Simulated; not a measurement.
# Dielectric response of Mg2Ge (111) films, part 3 of 4

Aim: the electronic and static ε of antifluorite Mg2Ge (111) from films of several thicknesses in a field.

Plane-wave DFT, PBE, built-in PAW (the session's first sound run).

So far. Step 8 (Response with the atoms relaxed, 6 atoms, units 2): The induced dipole is that of a conductor 8.37 Å thick. Step 9 (Relaxing the slab, 9 atoms, units 3): The gap is 0.53 eV.

### Step 10. Atoms held, 9 atoms, units 3, field 0.05 V/Å

input.yaml reads:

```yaml
crystal:
  lattice:
    - [4.5184123285, 2.9e-09, 0.0]
    - [-2.2592061668, 3.9130598598, 0.0]
    - [0.0, 0.0, 27.2231705503]
  atoms:
    - { symbol: Mg, position: [0.6666666667, 0.3333333333, 0.336082737] }
    - { symbol: Ge, position: [0.3333333333, 0.6666666667, 0.360634569] }
    - { symbol: Mg, position: [0.0, 0.0, 0.3985341001] }
    - { symbol: Mg, position: [0.3333333333, 0.6666666667, 0.4650899282] }
    - { symbol: Ge, position: [0.0, 0.0, 0.4999999962] }
    - { symbol: Mg, position: [0.6666666667, 0.3333333333, 0.5349100618] }
    - { symbol: Mg, position: [0.0, 0.0, 0.601465898] }
    - { symbol: Ge, position: [0.6666666667, 0.3333333333, 0.6393654404] }
    - { symbol: Mg, position: [0.3333333333, 0.6666666667, 0.6639172694] }
kpoints:
  mp_grid: { grid: [12, 12, 1] }
hamiltonian:
  xc: pbe
scf:
  occupations: { method: fermi_dirac, width: 0.03 }
  convergence: { dr2_threshold: 1.0e-10 }
efield:
  axis: 3
  dipole_correction: true
  ramp_position: 0.97
  ramp_width: 0.06
  amplitude: 0.05
output:
  write_potential: true
  write_density: true
  volumetric_format: npy
```

Run with:

```console
$ dft run input.yaml --threads 4 --pin off --max-ram 12288MiB --backend cpu --events-out ev --progress --plain --runs-dir out
```

Numbers of over 12 decimals in the logs are rounded to 6 here.

What it wrote:

```text
[...]
Crystal: 9 atoms, lattice volume = 481.328 Å³
Basis set: ecut = 420 eV, 9349 PW (Γ)
Bands: 62, of which v1, the nominal top of the filled ones, is band 51 counted from 1 (50 counted from 0)
Symmetry: 6 space group operations
k-points: 19 of 144 (time reversal used)
[...]
k-point 0: bands = [... 47 lower, 0.5836, 0.5836, 0.8450, 0.8450, 1.5698, 2.1813, 2.3640, 2.9896, ... 7 higher]
  k-point 1: bands = [... 47 lower, 0.2113, 0.3484, 0.4734, 0.7929, 1.9751, 2.6226, 2.6426, 3.0498, ... 7 higher]
  k-point 2: bands = [... 47 lower, -0.1006, 0.1487, 0.2103, 0.6180, 2.1607, 2.6043, 2.6625, 2.9850, ... 7 higher]
  k-point 18: bands = [... 47 lower, -2.4058, -0.7961, -0.2906, -0.2759, 2.0452, 2.0683, 2.7624, 3.8079, ... 7 higher]
[key lines of the parts left out:]
SCF converged after 14 iterations
Free energy (F): -24429.009663 eV
Fermi energy:    1.110172 eV
Dipole field:    D = 0.021557 V/Å  (p = 0.057342 e·Å, saw-weighted, corrected)
```

Wall time 25 s (4 threads of Arm Neoverse V1, shared host); peak memory 1.3 GiB; 98 s of CPU time.

The dipole is 0.0573 e·Å, and the gap on the mesh 0.532 eV.

### Step 11. Atoms held, 9 atoms, units 3, field -0.05 V/Å

input.yaml, as its differences from that of step 10:

```diff
@@ -27,3 +27,3 @@
   ramp_width: 0.06
-  amplitude: 0.05
+  amplitude: -0.05
 output:
```

What it wrote:

```text
[...]
Crystal: 9 atoms, lattice volume = 481.328 Å³
Basis set: ecut = 420 eV, 9349 PW (Γ)
Bands: 62, of which v1, the nominal top of the filled ones, is band 51 counted from 1 (50 counted from 0)
Symmetry: 6 space group operations
k-points: 19 of 144 (time reversal used)
[...]
k-point 0: bands = [... 47 lower, 0.5836, 0.5836, 0.8450, 0.8450, 1.5698, 2.1813, 2.3640, 2.9896, ... 7 higher]
  k-point 1: bands = [... 47 lower, 0.2113, 0.3484, 0.4734, 0.7929, 1.9751, 2.6226, 2.6426, 3.0498, ... 7 higher]
  k-point 2: bands = [... 47 lower, -0.1006, 0.1487, 0.2103, 0.6180, 2.1607, 2.6043, 2.6625, 2.9850, ... 7 higher]
  k-point 18: bands = [... 47 lower, -2.4058, -0.7961, -0.2906, -0.2759, 2.0452, 2.0683, 2.7624, 3.8079, ... 7 higher]
[key lines of the parts left out:]
SCF converged after 14 iterations
Free energy (F): -24429.009663 eV
Fermi energy:    1.110172 eV
Dipole field:    D = -0.021558 V/Å  (p = -0.057343 e·Å, saw-weighted, corrected)
```

It took 25 s on 4 threads; peak memory 1.3 GiB; 99 s of CPU time.

The dipole is -0.0573 e·Å, and the gap on the mesh 0.532 eV.

### Step 12. Response with the atoms held, 9 atoms, units 3

This step: plane-wave DFT, PBE, built-in PAW; response to a field along the normal, atoms held.

Local field over the applied field, running mean. From the potentials at -0.05 and 0.05 V/Å; running mean over 3.689 Å, taken twice. Table of local field over applied field by z:

```tsv
z (Å)	local field over applied field
4.5	0.964
5.0	0.935
5.5	0.886
6.0	0.819
6.5	0.735
7.0	0.637
7.5	0.527
8.0	0.414
8.5	0.309
9.0	0.221
9.5	0.151
10.0	0.100
10.5	0.0659
11.0	0.0477
11.5	0.0417
12.0	0.0422
12.5	0.0439
13.0	0.0445
13.5	0.0445
14.0	0.0445
14.5	0.0443
15.0	0.0430
15.5	0.0415
16.0	0.0438
16.5	0.0560
17.0	0.0828
17.5	0.126
18.0	0.187
18.5	0.267
19.0	0.366
19.5	0.476
20.0	0.589
20.5	0.693
21.0	0.784
21.5	0.858
22.0	0.915
22.5	0.954
```

The induced dipole is that of a conductor 11.74 Å thick.

### Step 13. Relaxing in the field, 9 atoms, units 3, field 0.05 V/Å

This step: plane-wave DFT, PBE, built-in PAW.

The same pair of relaxations in the field for this thickness.

input.yaml, as its differences from that of step 11:

```diff
@@ -27,3 +27,6 @@
   ramp_width: 0.06
-  amplitude: -0.05
+  amplitude: 0.05
+relax:
+  f_tol: 0.0006
+  max_steps: 70
 output:
```

What it wrote:

```text
[...]
Crystal: 9 atoms, lattice volume = 481.328 Å³
Basis set: ecut = 420 eV, 9349 PW (Γ), exchange–correlation on 64×64×384 points (8 copies of the dense FFT grid, shifted against one another)
Bands: 62, of which v1, the nominal top of the filled ones, is band 51 counted from 1 (50 counted from 0)
Symmetry: 6 space group operations
k-points: 19 of 144 (time reversal used)
[...]
- { symbol: Ge, position: [0.333333, 0.666667, 0.360582] }
    - { symbol: Mg, position: [0, 0, 0.398559] }
    - { symbol: Mg, position: [0.333333, 0.666667, 0.465100] }
    - { symbol: Ge, position: [0, 0, 0.499961] }
    - { symbol: Mg, position: [0.666667, 0.333333, 0.534917] }
    - { symbol: Mg, position: [0, 0, 0.601469] }
    - { symbol: Ge, position: [0.666667, 0.333333, 0.639289] }
    - { symbol: Mg, position: [0.333333, 0.666667, 0.663960] }
[key lines of the parts left out:]
SCF converged after 7 iterations
Free energy (F): -24429.009694 eV
Fermi energy:    1.109812 eV
Dipole field:    D = 0.022022 V/Å  (p = 0.058579 e·Å, saw-weighted, corrected)
```

The job ended after 54 s (4 threads; peak memory 1.1 GiB).

No atom moved by 0.005 Å in the relaxation.

The relaxation took 4 steps and lowered the energy by 3.2e-5 eV; the largest force on the free atoms ends at 1.0e-4 eV/Å.

The dipole is 0.0586 e·Å, and the gap on the mesh 0.532 eV.

### Step 14. Field on, atoms free, 9 atoms, units 3, field -0.05 V/Å

The opposite sign, again from the field-free geometry; the difference of the two cancels what relaxes without a field.

input.yaml, as its differences from that of step 13:

```diff
@@ -27,3 +27,3 @@
   ramp_width: 0.06
-  amplitude: 0.05
+  amplitude: -0.05
 relax:
```

What it wrote:

```text
[...]
Crystal: 9 atoms, lattice volume = 481.328 Å³
Basis set: ecut = 420 eV, 9349 PW (Γ), exchange–correlation on 64×64×384 points (8 copies of the dense FFT grid, shifted against one another)
Bands: 62, of which v1, the nominal top of the filled ones, is band 51 counted from 1 (50 counted from 0)
Symmetry: 6 space group operations
k-points: 19 of 144 (time reversal used)
[...]
- { symbol: Ge, position: [0.333333, 0.666667, 0.360711] }
    - { symbol: Mg, position: [0, 0, 0.398531] }
    - { symbol: Mg, position: [0.333333, 0.666667, 0.465083] }
    - { symbol: Ge, position: [0, 0, 0.500039] }
    - { symbol: Mg, position: [0.666667, 0.333333, 0.534900] }
    - { symbol: Mg, position: [0, 0, 0.601441] }
    - { symbol: Ge, position: [0.666667, 0.333333, 0.639418] }
    - { symbol: Mg, position: [0.333333, 0.666667, 0.663838] }
[key lines of the parts left out:]
SCF converged after 7 iterations
Free energy (F): -24429.009694 eV
Fermi energy:    1.109812 eV
Dipole field:    D = -0.022022 V/Å  (p = -0.058579 e·Å, saw-weighted, corrected)
```

It took 54 s on 4 threads; peak memory 1.1 GiB.

No atom moved by 0.005 Å in the relaxation.

The relaxation took 4 steps and lowered the energy by 3.2e-5 eV; the largest force on the free atoms ends at 1.0e-4 eV/Å.

The dipole is -0.0586 e·Å, and the gap on the mesh 0.532 eV.

### Step 15. Response with the atoms relaxed, 9 atoms, units 3

This step: plane-wave DFT, PBE, built-in PAW; response to a field along the normal, atoms relaxed.

Local field over the applied field, running mean. From the potentials at -0.05 and 0.05 V/Å; running mean over 3.689 Å, taken twice. Table of local field over applied field by z:

```tsv
z (Å)	local field over applied field
4.5	0.967
5.0	0.942
5.5	0.891
6.0	0.806
6.5	0.716
7.0	0.622
7.5	0.510
8.0	0.390
8.5	0.275
9.0	0.175
9.5	0.124
10.0	0.0906
10.5	0.0510
11.0	0.0283
11.5	0.0272
12.0	0.0332
12.5	0.0429
13.0	0.0431
13.5	0.0324
14.0	0.0378
14.5	0.0455
15.0	0.0371
15.5	0.0294
16.0	0.0261
16.5	0.0373
17.0	0.0727
17.5	0.110
18.0	0.146
18.5	0.227
19.0	0.337
19.5	0.457
20.0	0.575
20.5	0.676
21.0	0.766
21.5	0.855
22.0	0.924
22.5	0.959
```

The induced dipole is that of a conductor 11.99 Å thick.

### Step 16. Relaxation, 15 atoms, units 5

This step: plane-wave DFT, PBE, built-in PAW.

System of this step: Mg2Ge (111), 5 units. The cell holds 15 atoms: 10 Mg and 5 Ge. Cell: a = 4.518 Å, b = 4.518 Å, c = 34.602 Å, α = 90.0°, β = 90.0°, γ = 120.0°. It derives from Mg2Ge (antifluorite Mg2Ge). Vacuum lies along c.

The next thickness, treated alike, so that differences show the interior and the faces cancel.

input.yaml reads:

```yaml
crystal:
  lattice:
    - [4.51841233, 0.0, 0.0]
    - [-2.25920617, 3.91305986, 0.0]
    - [0.0, 0.0, 34.6017069905]
  atoms:
    - { symbol: Mg, position: [0.66666667, 0.33333333, 0.2601027748] }
    - { symbol: Ge, position: [0.33333333, 0.66666667, 0.286758022] }
    - { symbol: Mg, position: [0.0, 0.0, 0.3134132693] }
    - { symbol: Mg, position: [0.33333333, 0.66666667, 0.3667237638] }
    - { symbol: Ge, position: [0.0, 0.0, 0.393379011] }
    - { symbol: Mg, position: [0.66666667, 0.33333333, 0.4200342583] }
    - { symbol: Mg, position: [0.0, 0.0, 0.4733447528] }
    - { symbol: Ge, position: [0.66666667, 0.33333333, 0.5] }
    - { symbol: Mg, position: [0.33333333, 0.66666667, 0.5266552472] }
    - { symbol: Mg, position: [0.66666667, 0.33333333, 0.5799657417] }
    - { symbol: Ge, position: [0.33333333, 0.66666667, 0.606620989] }
    - { symbol: Mg, position: [0.0, 0.0, 0.6332762362] }
    - { symbol: Mg, position: [0.33333333, 0.66666667, 0.6865867307] }
    - { symbol: Ge, position: [0.0, 0.0, 0.713241978] }
    - { symbol: Mg, position: [0.66666667, 0.33333333, 0.7398972252] }
kpoints:
  mp_grid: { grid: [12, 12, 1] }
hamiltonian:
  xc: pbe
scf:
  occupations: { method: fermi_dirac, width: 0.03 }
  convergence: { dr2_threshold: 1.0e-09 }
efield:
  axis: 3
  dipole_correction: true
  ramp_position: 0.97
  ramp_width: 0.06
relax:
  f_tol: 0.003
  max_steps: 100
output:
  eigenvalues: true
  dos: { projected: true, e_range: [-7, 7] }
  write_potential: true
  write_density: true
  volumetric_format: npy
checkpoint:
  write: rel5.run
  compress: false
  write_wavefunctions: false
```

What it wrote:

```text
[...]
Crystal: 15 atoms, lattice volume = 611.786 Å³
Basis set: ecut = 420 eV, 11977 PW (Γ), exchange–correlation on 64×64×480 points (8 copies of the dense FFT grid, shifted against one another)
Bands: 102, of which v1, the nominal top of the filled ones, is band 85 counted from 1 (84 counted from 0)
Symmetry: 6 space group operations
[...]
- { symbol: Mg, position: [0.333333, 0.666667, 0.526863] }
    - { symbol: Mg, position: [0.666667, 0.333333, 0.580529] }
    - { symbol: Ge, position: [0.333333, 0.666667, 0.607234] }
    - { symbol: Mg, position: [0, 0, 0.634880] }
    - { symbol: Mg, position: [0.333333, 0.666667, 0.687180] }
    - { symbol: Ge, position: [0, 0, 0.716980] }
    - { symbol: Mg, position: [0.666667, 0.333333, 0.736377] }
[key lines of the parts left out:]
SCF converged after 8 iterations
Free energy (F): -40715.844020 eV
Fermi energy:    2.353424 eV
Dipole field:    D = 0.000004 V/Å  (p = 0.000015 e·Å, saw-weighted, corrected)
Work function:   Φ+ = 3.0246 eV   Φ− = 3.0247 eV
```

Elapsed: 4 min, on 4 threads; peak memory 2 GiB; 16 min of CPU time.

Step by step:

```tsv
step	energy less that of the first step (eV)	largest force component (eV/Å)
1	0.0000	0.5329
2	-0.1024	0.2365
3	-0.1229	0.0392
4	-0.1234	0.0030
5	-0.1234	0.0007
```

The run keeps the 6 symmetry operations that it works with, so distortions that break them were not tested.

The atoms that moved most (Å):

```tsv
atom	dx	dy	dz	length
Ge2	0.000	0.000	-0.129	0.129
Ge14	0.000	0.000	0.129	0.129
Mg15	0.000	0.000	-0.122	0.122
Mg1	0.000	0.000	0.122	0.122
Mg12	0.000	0.000	0.055	0.055
Mg4	0.000	0.000	-0.055	0.055
Ge11	0.000	0.000	0.021	0.021
Ge5	0.000	0.000	-0.021	0.021
```

Running mean over 3.689 Å of the planar mean; the ramp of the sawtooth is left out. The electron's electrostatic potential energy less the Fermi level by z:

z (Å), electron's electrostatic potential energy less the Fermi level (eV) and a bar from the least value:
```
        4       3.02 ##############################
        5       3.01 ##############################
        6       2.91 ##############################
        7       2.06 ##########################
        8      -0.75 ###############
        9      -3.20 ######
       10      -4.43 #
       11      -4.68 
       12      -4.31 #
       13      -4.38 #
       14      -4.33 #
       15      -4.31 ##
       16      -4.33 #
       17      -4.37 #
       18      -4.34 #
       19      -4.33 #
       20      -4.29 ##
       21      -4.37 #
       22      -4.36 #
       23      -4.37 #
       24      -4.70 
       25      -4.17 ##
       26      -2.25 #########
       27       0.39 ####################
       28       2.62 ############################
       29       2.98 ##############################
       30       3.02 ##############################
       31       3.02 ##############################
```

The relaxation took 5 steps and lowered the energy by 0.12 eV; the largest force on the free atoms ends at 7.4e-4 eV/Å.

The gap is 0.37 eV.

### Step 17. Single point, 15 atoms, units 5, field 0.05 V/Å

input.yaml reads:

```yaml
crystal:
  lattice:
    - [4.5184123285, 2.9e-09, 0.0]
    - [-2.2592061668, 3.9130598598, 0.0]
    - [0.0, 0.0, 34.6017069905]
  atoms:
    - { symbol: Mg, position: [0.6666666667, 0.3333333333, 0.2636229367] }
    - { symbol: Ge, position: [0.3333333333, 0.6666666667, 0.2830200137] }
    - { symbol: Mg, position: [0.0, 0.0, 0.3128195275] }
    - { symbol: Mg, position: [0.3333333333, 0.6666666667, 0.3651204524] }
    - { symbol: Ge, position: [0.0, 0.0, 0.3927661494] }
    - { symbol: Mg, position: [0.6666666667, 0.3333333333, 0.4194706866] }
    - { symbol: Mg, position: [0.0, 0.0, 0.4731368311] }
    - { symbol: Ge, position: [0.6666666667, 0.3333333333, 0.5000000173] }
    - { symbol: Mg, position: [0.3333333333, 0.6666666667, 0.5268631728] }
    - { symbol: Mg, position: [0.6666666667, 0.3333333333, 0.58052931] }
    - { symbol: Ge, position: [0.3333333333, 0.6666666667, 0.6072338583] }
    - { symbol: Mg, position: [0.0, 0.0, 0.634879549] }
    - { symbol: Mg, position: [0.3333333333, 0.6666666667, 0.6871804682] }
    - { symbol: Ge, position: [0.0, 0.0, 0.7169799721] }
    - { symbol: Mg, position: [0.6666666667, 0.3333333333, 0.7363770549] }
kpoints:
  mp_grid: { grid: [12, 12, 1] }
hamiltonian:
  xc: pbe
scf:
  occupations: { method: fermi_dirac, width: 0.03 }
  convergence: { dr2_threshold: 1.0e-10 }
efield:
  axis: 3
  dipole_correction: true
  ramp_position: 0.97
  ramp_width: 0.06
  amplitude: 0.05
output:
  write_potential: true
  write_density: true
  volumetric_format: npy
```

What it wrote:

```text
[...]
Crystal: 15 atoms, lattice volume = 611.786 Å³
Basis set: ecut = 420 eV, 11977 PW (Γ)
Bands: 102, of which v1, the nominal top of the filled ones, is band 85 counted from 1 (84 counted from 0)
Symmetry: 6 space group operations
k-points: 19 of 144 (time reversal used)
[...]
k-point 0: bands = [... 81 lower, 2.0069, 2.0069, 2.1675, 2.1675, 2.9275, 3.3100, 3.3954, 3.5540, ... 13 higher]
  k-point 1: bands = [... 81 lower, 1.7208, 1.8139, 1.9389, 2.1259, 3.3341, 3.6465, 3.7698, 3.9519, ... 13 higher]
  k-point 2: bands = [... 81 lower, 1.4618, 1.6709, 1.7362, 1.9724, 3.4791, 3.7197, 3.8076, 3.9691, ... 13 higher]
  k-point 18: bands = [... 81 lower, 0.4523, 0.5067, 1.0086, 1.0401, 3.0365, 3.4093, 3.6896, 3.6919, ... 13 higher]
[key lines of the parts left out:]
SCF converged after 18 iterations
Free energy (F): -40715.846320 eV
Fermi energy:    2.353209 eV
Dipole field:    D = 0.027139 V/Å  (p = 0.091756 e·Å, saw-weighted, corrected)
```

It took 74 s on 4 threads; peak memory 2.2 GiB; 4.9 min of CPU time.

The dipole is 0.0918 e·Å, and the gap on the mesh 0.368 eV.

### Step 18. Single point, 15 atoms, units 5, field -0.05 V/Å

input.yaml, as its differences from that of step 17:

```diff
@@ -33,3 +33,3 @@
   ramp_width: 0.06
-  amplitude: 0.05
+  amplitude: -0.05
 output:
```

What it wrote:

```text
[...]
Crystal: 15 atoms, lattice volume = 611.786 Å³
Basis set: ecut = 420 eV, 11977 PW (Γ)
Bands: 102, of which v1, the nominal top of the filled ones, is band 85 counted from 1 (84 counted from 0)
Symmetry: 6 space group operations
k-points: 19 of 144 (time reversal used)
[...]
k-point 0: bands = [... 81 lower, 2.0069, 2.0069, 2.1675, 2.1675, 2.9275, 3.3100, 3.3954, 3.5540, ... 13 higher]
  k-point 1: bands = [... 81 lower, 1.7208, 1.8139, 1.9389, 2.1259, 3.3341, 3.6465, 3.7698, 3.9519, ... 13 higher]
  k-point 2: bands = [... 81 lower, 1.4618, 1.6709, 1.7362, 1.9724, 3.4791, 3.7197, 3.8076, 3.9691, ... 13 higher]
  k-point 18: bands = [... 81 lower, 0.4523, 0.5067, 1.0086, 1.0401, 3.0365, 3.4093, 3.6896, 3.6919, ... 13 higher]
[key lines of the parts left out:]
SCF converged after 18 iterations
Free energy (F): -40715.846320 eV
Fermi energy:    2.353209 eV
Dipole field:    D = -0.027139 V/Å  (p = -0.091756 e·Å, saw-weighted, corrected)
```

Elapsed: 74 s, on 4 threads; peak memory 2.2 GiB.

The dipole is -0.0918 e·Å, and the gap on the mesh 0.368 eV.

### Step 19. Response with the atoms held, 15 atoms, units 5

This step: plane-wave DFT, PBE, built-in PAW; response to a field along the normal, atoms held.

Local field over the applied field, running mean. From the potentials at -0.05 and 0.05 V/Å; running mean over 3.689 Å, taken twice. Table of local field over applied field by z:

```tsv
z (Å)	local field over applied field
5	0.931
6	0.813
7	0.628
8	0.406
9	0.214
10	0.0967
11	0.0466
12	0.0428
13	0.0479
14	0.0515
15	0.0547
16	0.0559
17	0.0561
18	0.0561
19	0.0556
20	0.0536
21	0.0501
22	0.0462
23	0.0414
24	0.0591
25	0.135
26	0.282
27	0.495
28	0.709
29	0.868
30	0.952
```

The induced dipole is that of a conductor 18.78 Å thick.

### Step 20. Field on, atoms free, 15 atoms, units 5, field 0.05 V/Å

This step: plane-wave DFT, PBE, built-in PAW.

The same pair of relaxations in the field for this thickness.

input.yaml, as its differences from that of step 18:

```diff
@@ -33,3 +33,6 @@
   ramp_width: 0.06
-  amplitude: -0.05
+  amplitude: 0.05
+relax:
+  f_tol: 0.0006
+  max_steps: 70
 output:
```

What it wrote:

```text
[...]
Crystal: 15 atoms, lattice volume = 611.786 Å³
Basis set: ecut = 420 eV, 11977 PW (Γ), exchange–correlation on 64×64×480 points (8 copies of the dense FFT grid, shifted against one another)
Bands: 102, of which v1, the nominal top of the filled ones, is band 85 counted from 1 (84 counted from 0)
Symmetry: 6 space group operations
k-points: 19 of 144 (time reversal used)
[...]
- { symbol: Ge, position: [0.666667, 0.333333, 0.499969] }
    - { symbol: Mg, position: [0.333333, 0.666667, 0.526878] }
    - { symbol: Mg, position: [0.666667, 0.333333, 0.580543] }
    - { symbol: Ge, position: [0.333333, 0.666667, 0.607200] }
    - { symbol: Mg, position: [0, 0, 0.634890] }
    - { symbol: Mg, position: [0.333333, 0.666667, 0.687182] }
    - { symbol: Ge, position: [0, 0, 0.716923] }
    - { symbol: Mg, position: [0.666667, 0.333333, 0.736408] }
[key lines of the parts left out:]
SCF converged after 8 iterations
Free energy (F): -40715.846360 eV
Fermi energy:    2.353046 eV
Dipole field:    D = 0.027687 V/Å  (p = 0.093607 e·Å, saw-weighted, corrected)
```

Wall time 2.1 min (4 threads); peak memory 1.9 GiB.

The relaxation took 3 steps and lowered the energy by 4.7e-5 eV; the largest force on the free atoms ends at 4.7e-4 eV/Å.

The dipole is 0.0936 e·Å, and the gap on the mesh 0.368 eV.

(Part 3 of 4 ends here.)

[Logs are printed without paths, hosts, clocks, repeated set-up lines and the standing remarks that a program may print on its own settings, such as how far it seeks lower states.]

[Hosts, paths, dates, database ids (printed as entryN), source tags and the programs' standing remarks are cut or masked in the printed files.]

[Maps of the electrostatic potential energy from the program leave out the sawtooth potential of an applied field or a dipole correction, so their vacuum need not be flat; planar profiles and work functions include it.]
